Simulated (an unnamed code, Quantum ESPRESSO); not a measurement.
# Evanescent states of LiBr, rock salt type, lattice constant set to 5.73 Å, part 3 of 4

Aim: how fast states decay in the gap of LiBr, rock salt type, lattice constant set to 5.73 Å.

Quantum ESPRESSO 7.5; plane-wave DFT, PBE, PseudoDojo norm-conserving pseudopotentials; cross-check by the unnamed code with PAW datasets.

So far. Step 2 (Ground state): The run needed 8 iterations to bring the estimated error under 1e-09 Ry.

The structure was built from a prototype and need not be the compound's stable phase.

**3. Complex band structure (continued)**

Level of this step: complex band structure by pwcond; plane-wave DFT, PBE, PseudoDojo norm-conserving pseudopotentials (Quantum ESPRESSO).

K across = (1/2, 1/2) in the cell's reciprocal vectors; values within 0.0025 1/Å of each other count once, columns are sorted by size at each energy, a dash where no further value was kept. The Im kz of the slowest decaying states by energy, zero at the highest filled level of the SCF mesh:

```
energy (eV)  decay 1 (Å⁻¹)  decay 2 (Å⁻¹)  decay 3 (Å⁻¹)
      -2.07           1.38           1.91              -
      -1.84           1.35           1.89              -
      -1.61           1.22           1.26           1.37
      -1.38           1.00           1.01           1.51
      -1.15          0.803          0.809           1.57
      -0.92          0.004          0.092           1.60
      -0.69          0.231          0.704          0.708
      -0.46          0.314          0.778          0.781
      -0.23           0.37          0.808          0.811
       0.00          0.411          0.821           1.66
       0.46          0.469          0.822           1.67
       0.69           0.49          0.816           1.68
       0.92          0.506          0.807           1.68
       1.15           0.52          0.796           1.67
       1.38           0.53          0.784           1.65
       1.61          0.538           0.77           1.63
       1.84          0.543          0.754           1.61
       2.07          0.547          0.738           1.59
       2.30          0.549           0.72           1.57
       2.53          0.549          0.701           1.55
       2.76          0.548          0.681           1.53
       2.99          0.545          0.659           1.51
       3.22          0.541          0.637           1.49
       3.45          0.535          0.613           1.47
       3.68          0.528          0.587           1.45
       3.91           0.52           0.56           1.43
       4.14           0.51          0.531           1.40
       4.37          0.499           1.38              -
       4.83          0.429          0.472           1.33
       5.06          0.388          0.456           1.31
       5.29          0.341          0.438           1.29
       5.52          0.286          0.418           1.26
       5.75          0.217          0.395           1.24
       5.98          0.107           0.11           0.37
       6.21           0.34           1.18           1.52
       6.44          0.306           1.16           1.51
       6.67          0.265           1.13           1.50
       6.90          0.212            1.1           1.49
```

K across = (1/4, 0) in the cell's reciprocal vectors; values within 0.0025 1/Å of each other count once, columns are sorted by size at each energy, a dash where no further value was kept. Table of Im kz of the slowest decaying states by energy, zero at the highest filled level of the SCF mesh:

```
energy (eV)  decay 1 (Å⁻¹)  decay 2 (Å⁻¹)  decay 3 (Å⁻¹)
      -2.07          0.864           1.44           1.54
      -1.61          0.107          0.734           1.41
      -1.15          0.547           1.39           1.45
      -0.69          0.003          0.123           1.36
      -0.46          0.107           1.35           1.37
       0.00          0.077          0.145           1.32
       0.46            0.3          0.511           1.25
       0.92          0.372          0.677           1.19
       1.38          0.414          0.806           1.09
       1.84          0.439          0.954           1.22
       2.30          0.452          0.949           1.19
       2.53          0.454          0.943           1.17
       2.99          0.452          0.929           1.14
       3.45          0.441          0.909           1.11
       3.91           0.42          0.885           1.08
       4.37          0.387          0.857           1.00
       4.83          0.336          0.812          0.825
       5.29          0.247          0.671          0.789
       5.52          0.137          0.602          0.769
       5.98          0.304          0.446          0.726
       6.44          0.195          0.349          0.677
       6.90          0.132          0.363          0.622
```

**4. Complex band structure, with epsproj = 0.01**

How much does a setting matter? One run is repeated with a change.

File cbs.w.in:

```
&inputcond
  outdir = './out'
  prefixl = 'scf'
  band_file = 'cbs.w'
  ikind = 0
  ewind = 4.0
  epsproj = 0.01
  nz1 = 7
  energy0 = 6.9
  denergy = -0.23
/
4
  0.00000000 0.00000000 1.00000000
  0.50000000 0.00000000 1.00000000
  0.50000000 0.50000000 1.00000000
  0.25000000 0.00000000 1.00000000
40
```

Started as:

```
$ OMP_NUM_THREADS=1 mpirun -n 2 pwcond.x -in cbs.w.in > cbs.w.out
```

Log:

```text
[banner, memory and clock lines left out]
Program PWCOND v.7.5 starts
[citation notice left out]

[...]
./out/scf.save/

     IMPORTANT: XC functional enforced from input :
     Exchange-correlation= PBE
                           (   1   4   3   4   0   0   0)
     Any further DFT definition will be discarded
     Please, verify this is what you really want

     Reading collected, re-writing distributed wavefunctions

===== INPUT FILE containing the left lead =====

     GEOMETRY:

     lattice parameter (alat)  =       7.6566  a.u.
     the volume                =     634.7906 (a.u.)^3
     the cross section         =      58.6242 (a.u.)^2
     l of the unit cell        =       1.4142 (alat)
     number of atoms/cell      =            4
     number of atomic types    =            2

     crystal axes: (cart. coord. in units of alat)
               a(1) = (  1.0000  0.0000  0.0000 )
               a(2) = (  0.0000  1.0000  0.0000 )
               a(3) = (  0.0000  0.0000  1.4142 )

   Cartesian axes

     site n.     atom                  positions (alat units)
          1        Li     tau(  1)=(  0.0000  0.0000  1.4142  )
          2        Br     tau(  2)=(  0.5000  0.5000  1.4142  )
          3        Li     tau(  3)=(  0.5000  0.5000  0.7071  )
          4        Br     tau(  4)=(  0.0000  0.0000  0.7071  )

     nr1s                      =           40
     nr2s                      =           40
     nr3s                      =           60
     nr1sx                     =           40
     nr2sx                     =           40
     nr3sx                     =           60
     nr1                       =           40
     nr2                       =           40
     nr3                       =           60
     nr1x                      =           40
     nr2x                      =           40
     nr3x                      =           60

 _______________________________
  Radii of nonlocal spheres:

     type       ibeta     ang. mom.          radius (alat units)
       Li         1         0                    0.1802
       Li         2         0                    0.1828
       Li         3         1                    0.1450
       Li         4         1                    0.1450
       Br         1         0                    0.2325
       Br         2         0                    0.2364
       Br         3         1                    0.1985
       Br         4         1                    0.2011
       Br         5         2                    0.2547
       Br         6         2                    0.2547
----- General information -----

----- Complex band structure calculation -----

     nrx                       =           40
     nry                       =           40
     nz1                       =            7

     energy0               =         6.9E+00
     denergy               =        -2.3E-01
     nenergy               =         40
     ecut2d                =         6.6E+01
     ewind                 =         4.0E+00
     epsproj               =         1.0E-02

     number of k_|| points=    4
                       cryst. coord.
        k(    1) = (   0.0000000   0.0000000), wk =   0.2500000
        k(    2) = (   0.5000000   0.0000000), wk =   0.2500000
        k(    3) = (   0.5000000   0.5000000), wk =   0.2500000
        k(    4) = (   0.2500000   0.0000000), wk =   0.2500000
----- Information about left lead -----

     nocros                   =           26
     noins                    =           26
     norb                     =           78
     norbf                    =           78
     nrz                      =           60

      iorb      type   ibeta   ang. mom.   m       position (alat)
        1        1       1        0        1   taunew(   1)=(  0.0000  0.0000  0.0000)
        2        1       2        0        1   taunew(   2)=(  0.0000  0.0000  0.0000)
[...]
78        2       6        2        5   taunew(  78)=(  0.5000  0.5000  1.4142)
    k slab    z(k)  z(k+1)     crossing(iorb=1,norb)
    1   0.0000 0.0236 0.0236   111111111111111111111111110000000000000000000000000000000000000000000000000000
    2   0.0236 0.0471 0.0236   111111111111111111111111110000000000000000000000000000000000000000000000000000
[...]
60   1.3906 1.4142 0.0236   000000000000000000000000000000000000000000000000000011111111111111111111111111
 ngper, shell number =          305          43
 ngper, n2d =          305          47
---  E-Ef =    6.9000000  k =    0.0000000   0.0000000
---  ie =          1  ik =          1
 Nchannels of the left tip =            0
 Right moving states:
   k1(2pi/a)   k2(2pi/a)   E-Ef (eV)
 Left moving states:
   k1(2pi/a)   k2(2pi/a)   E-Ef (eV)

---  E-Ef =    6.6700000  k =    0.0000000   0.0000000
---  ie =          2  ik =          1
 Nchannels of the left tip =            1
 Right moving states:
   k1(2pi/a)   k2(2pi/a)   E-Ef (eV)
   0.3302099  -0.0000000   6.6700000
 Left moving states:
   k1(2pi/a)   k2(2pi/a)   E-Ef (eV)
  -0.3302099   0.0000000   6.6700000
[... further energies and points left out ...]
---  E-Ef =   -1.8400000  k =    0.2500000   0.0000000
---  ie =         39  ik =          4
 Nchannels of the left tip =            1
 Right moving states:
   k1(2pi/a)   k2(2pi/a)   E-Ef (eV)
  -0.4948497   0.0000000  -1.8400000
 Left moving states:
   k1(2pi/a)   k2(2pi/a)   E-Ef (eV)
   0.4948497  -0.0000000  -1.8400000

---  E-Ef =   -2.0700000  k =    0.2500000   0.0000000
---  ie =         40  ik =          4
 Nchannels of the left tip =            0
 Right moving states:
   k1(2pi/a)   k2(2pi/a)   E-Ef (eV)
 Left moving states:
   k1(2pi/a)   k2(2pi/a)   E-Ef (eV)

[...]
```

The changed values were drawn from a wide range, not chosen for quality; the comparison shows what they did here together.

Beside the run it was changed from:

```
                                       quantity  this run  unchanged run  difference
peak of the smallest κ at the zone centre (Å⁻¹)     0.365          0.355       0.010
       peak of the smallest κ at (1/2, 0) (Å⁻¹)     0.395          0.405      -0.010
     peak of the smallest κ at (1/2, 1/2) (Å⁻¹)     0.545          0.549     -0.0040
```

The physical values in this table move by up to 2.8 %.

**5. Complex bands with pwcond.x, with nenergy = 0**

Another try, with an input changed as a hurried user might.

File cbs.bad.in:

```
&inputcond
  outdir = './out'
  prefixl = 'scf'
  band_file = 'cbs.bad'
  ikind = 0
  ewind = 4.0
  epsproj = 1e-05
  nz1 = 7
  energy0 = 6.9
  denergy = -0.23
/
4
  0.00000000 0.00000000 1.00000000
  0.50000000 0.00000000 1.00000000
  0.50000000 0.50000000 1.00000000
  0.25000000 0.00000000 1.00000000
0
```

Started as:

```
$ OMP_NUM_THREADS=1 mpirun -n 2 pwcond.x -in cbs.bad.in > cbs.bad.out
```

Log:

```text
[banner, memory and clock lines left out]
Program PWCOND v.7.5 starts
[citation notice left out]

[...]
./out/scf.save/

     IMPORTANT: XC functional enforced from input :
     Exchange-correlation= PBE
                           (   1   4   3   4   0   0   0)
     Any further DFT definition will be discarded
     Please, verify this is what you really want

     Reading collected, re-writing distributed wavefunctions

===== INPUT FILE containing the left lead =====

     GEOMETRY:

     lattice parameter (alat)  =       7.6566  a.u.
     the volume                =     634.7906 (a.u.)^3
     the cross section         =      58.6242 (a.u.)^2
     l of the unit cell        =       1.4142 (alat)
     number of atoms/cell      =            4
     number of atomic types    =            2

     crystal axes: (cart. coord. in units of alat)
               a(1) = (  1.0000  0.0000  0.0000 )
               a(2) = (  0.0000  1.0000  0.0000 )
               a(3) = (  0.0000  0.0000  1.4142 )

   Cartesian axes

     site n.     atom                  positions (alat units)
          1        Li     tau(  1)=(  0.0000  0.0000  1.4142  )
          2        Br     tau(  2)=(  0.5000  0.5000  1.4142  )
          3        Li     tau(  3)=(  0.5000  0.5000  0.7071  )
          4        Br     tau(  4)=(  0.0000  0.0000  0.7071  )

     nr1s                      =           40
     nr2s                      =           40
     nr3s                      =           60
     nr1sx                     =           40
     nr2sx                     =           40
     nr3sx                     =           60
     nr1                       =           40
     nr2                       =           40
     nr3                       =           60
     nr1x                      =           40
     nr2x                      =           40
     nr3x                      =           60

 _______________________________
  Radii of nonlocal spheres:

     type       ibeta     ang. mom.          radius (alat units)
       Li         1         0                    0.1802
       Li         2         0                    0.1828
       Li         3         1                    0.1450
       Li         4         1                    0.1450
       Br         1         0                    0.2325
       Br         2         0                    0.2364
       Br         3         1                    0.1985
       Br         4         1                    0.2011
       Br         5         2                    0.2547
       Br         6         2                    0.2547
----- General information -----

----- Complex band structure calculation -----

     nrx                       =           40
     nry                       =           40
     nz1                       =            7

     energy0               =         6.9E+00
     denergy               =        -2.3E-01
     nenergy               =          0
     ecut2d                =         6.6E+01
     ewind                 =         4.0E+00
     epsproj               =         1.0E-05

     number of k_|| points=    4
                       cryst. coord.
        k(    1) = (   0.0000000   0.0000000), wk =   0.2500000
        k(    2) = (   0.5000000   0.0000000), wk =   0.2500000
        k(    3) = (   0.5000000   0.5000000), wk =   0.2500000
        k(    4) = (   0.2500000   0.0000000), wk =   0.2500000
----- Information about left lead -----

     nocros                   =           26
     noins                    =           26
     norb                     =           78
     norbf                    =           78
     nrz                      =           60

      iorb      type   ibeta   ang. mom.   m       position (alat)
        1        1       1        0        1   taunew(   1)=(  0.0000  0.0000  0.0000)
        2        1       2        0        1   taunew(   2)=(  0.0000  0.0000  0.0000)
[...]
78        2       6        2        5   taunew(  78)=(  0.5000  0.5000  1.4142)
    k slab    z(k)  z(k+1)     crossing(iorb=1,norb)
    1   0.0000 0.0236 0.0236   111111111111111111111111110000000000000000000000000000000000000000000000000000
    2   0.0236 0.0471 0.0236   111111111111111111111111110000000000000000000000000000000000000000000000000000
[...]
60   1.3906 1.4142 0.0236   000000000000000000000000000000000000000000000000000011111111111111111111111111
 ngper, shell number =          305          43
 ngper, n2d =          305         104
 ngper, shell number =          308          65
 ngper, n2d =          308         101
 ngper, shell number =          308          35
 ngper, n2d =          308         100
 ngper, shell number =          306         117
 ngper, n2d =          306         104

[...]
```

The run finished, but its numbers are not taken as the system's. The fault: no energies.

(Continued in part 4 of 4.)

[Logs are printed without paths, hosts, clocks, repeated set-up lines and the standing remarks that a program may print on its own settings, such as how far it seeks lower states.]

[Hosts, paths, dates, database ids (printed as entryN), source tags and the programs' standing remarks are cut or masked in the printed files.]

[Maps of the electrostatic potential energy from the unnamed code leave out the sawtooth potential of an applied field or a dipole correction, so their vacuum need not be flat; planar profiles and work functions include it.]
